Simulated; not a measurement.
# 1T-TaS2 monolayer in a perpendicular field, part 2 of 2

What dipole does a perpendicular field induce in the 1T-TaS2 monolayer? A positive field points along +c.

Plane-wave DFT, PBE-D3(BJ), built-in PAW.

So far. Step 10 (Relaxing in the field, field 0.1 V/Å): The dipole is 0.0269 e·Å. Step 11 (Field on, atoms free, field -0.1 V/Å): The dipole is -0.0269 e·Å.

## (12) Response, atoms relaxed

This step: plane-wave DFT, PBE-D3(BJ), built-in PAW; response to a field along the normal, atoms relaxed.

The same analysis on the two relaxed runs holds the ionic part too; their mesh is coarser, so small differences from the held value can come from that.

Numbers from this step:

| Item | Value |
| --- | --- |
| equivalent conductor thickness p/(ε₀AE) | 5.021 Å |
| distance between the outer atoms | 3.081 Å |

Table of dipole of the cell by applied field:

```
applied field (V/Å)  dipole of the cell (e·Å)
            -0.1000                   -0.0269
             0.1000                    0.0269
```

Local field over the applied field, running mean. From the potentials at -0.1 and 0.1 V/Å; running mean over 2.5 Å. Table of local field over applied field by z:

```
z (Å)  local field over applied field
 4.10                           1.000
 4.54                           0.999
 4.98                           0.997
 5.42                           0.993
 5.86                           0.981
 6.29                           0.953
 6.73                           0.888
 7.17                           0.771
 7.61                           0.640
 8.05                           0.502
 8.49                           0.370
 8.93                           0.229
 9.37                           0.101
 9.81                          0.0284
10.25                        -0.00291
10.83                        -0.00291
11.27                          0.0284
11.71                           0.101
12.15                           0.229
12.59                           0.370
13.03                           0.502
13.47                           0.640
13.91                           0.771
14.35                           0.888
14.79                           0.953
15.22                           0.981
15.66                           0.993
16.10                           0.997
16.54                           0.999
16.98                           1.000
```

Electrons, planar mean, per unit field. Table of induced electron density by z:

```
z (Å)  induced electron density (e/Å³ per V/Å)
 4.10                                   1.6e-6
 4.54                                   3.3e-6
 4.98                                   1.1e-5
 5.42                                   2.9e-5
 5.86                                   8.0e-5
 6.29                                   2.1e-4
 6.73                                   5.4e-4
 7.17                                  0.00131
 7.61                                  0.00283
 8.05                                  0.00456
 8.49                                  0.00324
 8.93                                   3.2e-4
 9.37                                  -8.3e-4
 9.81                                 -0.00656
10.25                                 -0.00472
10.83                                  0.00472
11.27                                  0.00656
11.71                                   8.3e-4
12.15                                  -3.2e-4
12.59                                 -0.00324
13.03                                 -0.00456
13.47                                 -0.00283
13.91                                 -0.00131
14.35                                  -5.4e-4
14.79                                  -2.1e-4
15.22                                  -8.0e-5
15.66                                  -2.9e-5
16.10                                  -1.1e-5
16.54                                  -3.3e-6
16.98                                  -1.6e-6
```

The induced dipole is that of a conductor 5.02 Å thick.

## (13) The same run with other settings

This step: plane-wave DFT, PBE-D3(BJ), built-in PAW.

A run with a changed input: it repeats the earlier run at 0.1 V/Å with scf.eigensolver.kind to davidson and basis.precision to f64.

Contents of input.yaml:

```yaml
crystal:
  lattice:
    - [3.3454695955, 0.0, 0.0]
    - [-1.6727347977, 2.8972616573, 0.0]
    - [0.0, 0.0, 21.080463496]
  atoms:
    - { symbol: S, position: [0.6666666667, 0.3333333333, 0.4269355843] }
    - { symbol: Ta, position: [0.0, 0.0, 0.5] }
    - { symbol: S, position: [0.3333333333, 0.6666666667, 0.5730644157] }
kpoints:
  mp_grid: { grid: [18, 18, 1] }
  band_path:
    path: [[0, 0, 0], [0.5, 0, 0], [0.33333333, 0.33333333, 0], [0, 0, 0]]
    npoints: 16
hamiltonian:
  xc: pbe
  dispersion: d3bj
scf:
  occupations: { method: fermi_dirac, width: 0.05 }
  convergence: { dr2_threshold: 1.0e-10 }
  eigensolver: { kind: davidson }
efield:
  axis: 3
  dipole_correction: true
  ramp_position: 0.97
  ramp_width: 0.06
  amplitude: 0.1
output:
  write_potential: true
  write_density: true
  volumetric_format: npy
basis:
  precision: f64
```

Launch:

```console
$ dft run input.yaml --threads 4 --pin off --max-ram 6144MiB --backend cpu --events-out ev --progress --plain --runs-dir out
```

The job ended after 2.5 s (4 threads of AMD EPYC 9R45, shared host; peak memory 0.47 GiB).

This step gave:

| Item | Value |
| --- | --- |
| energy at zero smearing | -11740.3440 eV |
| dipole along the normal | 0.02677 e·Å |

Electronic bands along the path, in eV, zero at the Fermi level:

```
  point  band 9  band 10  band 11  band 12  band 13  band 14  band 15  band 16
      Γ   -3.79    -2.66    -0.69    -0.69     0.15     0.15     0.36     4.01
halfway   -4.11    -3.58    -2.14    -1.95    -0.53     1.64     1.68     3.56
      M   -4.35    -3.85    -2.83    -1.92    -1.13     2.57     3.14     4.58
halfway   -4.19    -3.86    -3.50    -2.90     0.09     2.27     2.60     3.87
      K   -5.26    -3.63    -3.60    -3.46     1.48     1.64     1.64     4.42
halfway   -4.52    -3.33    -3.17    -2.06     0.32     0.78     2.39     3.38
      Γ   -3.79    -2.66    -0.69    -0.69     0.15     0.15     0.36     4.01
```

```
                     quantity  this run  earlier run  difference
dipole along the normal (e·Å)   0.02677      0.02676      7.8e-7
```

The dipole moves by under 0.5 % or 5e-5 e·Å.

Of the bands kept, 1 crosses the Fermi level on this path.

## (14) The same run with other settings: efield.ramp_width = 0.04

Another changed input: it repeats the earlier run at 0.1 V/Å with efield.ramp_width from 0.06 to 0.04.

input.yaml, as its differences from that of step 13:

```diff
@@ -20,3 +20,2 @@
   convergence: { dr2_threshold: 1.0e-10 }
-  eigensolver: { kind: davidson }
 efield:
@@ -25,3 +24,3 @@
   ramp_position: 0.97
-  ramp_width: 0.06
+  ramp_width: 0.04
   amplitude: 0.1
@@ -31,3 +30 @@
   volumetric_format: npy
-basis:
-  precision: f64
```

The job ended after 2.3 s (4 threads; peak memory 0.55 GiB; 8.3 s of CPU time).

Electronic bands along the path, in eV, zero at the Fermi level:

(Unchanged from step 13.)

```
                     quantity  this run  earlier run  difference
dipole along the normal (e·Å)   0.02677      0.02676      1.1e-6
```

The dipole moves by under 0.5 % or 5e-5 e·Å.

Of the bands kept, 1 crosses the Fermi level on this path.

## (15) Outcome

| Item | Value |
| --- | --- |
| gap without field | none |
| work function, upper face | 5.06 eV |
| equivalent conductor thickness, atoms held | 5.00 Å |
| equivalent conductor thickness, atoms relaxed | 5.02 Å |

The induced dipole equals that of a perfect conductor 5.00 Å thick, while the outer atoms lie 3.08 Å apart. Letting the atoms follow the field adds 0.02 Å to the equivalent conductor thickness: the ionic part of the response. There is no gap over 0.03 eV, with or without the field. The first relaxation ran with spin and lost its moment, and the later runs have none; other magnetic states were not tried. Spin-orbit coupling is left out, which matters for the bands of elements this heavy.

[Logs are printed without paths, hosts, clocks, repeated set-up lines and the standing remarks that a program may print on its own settings, such as how far it seeks lower states.]

[Hosts, paths, dates, database ids (printed as entryN), source tags and the programs' standing remarks are cut or masked in the printed files.]

[Maps of the electrostatic potential energy from the program leave out the sawtooth potential of an applied field or a dipole correction, so their vacuum need not be flat; planar profiles and work functions include it.]
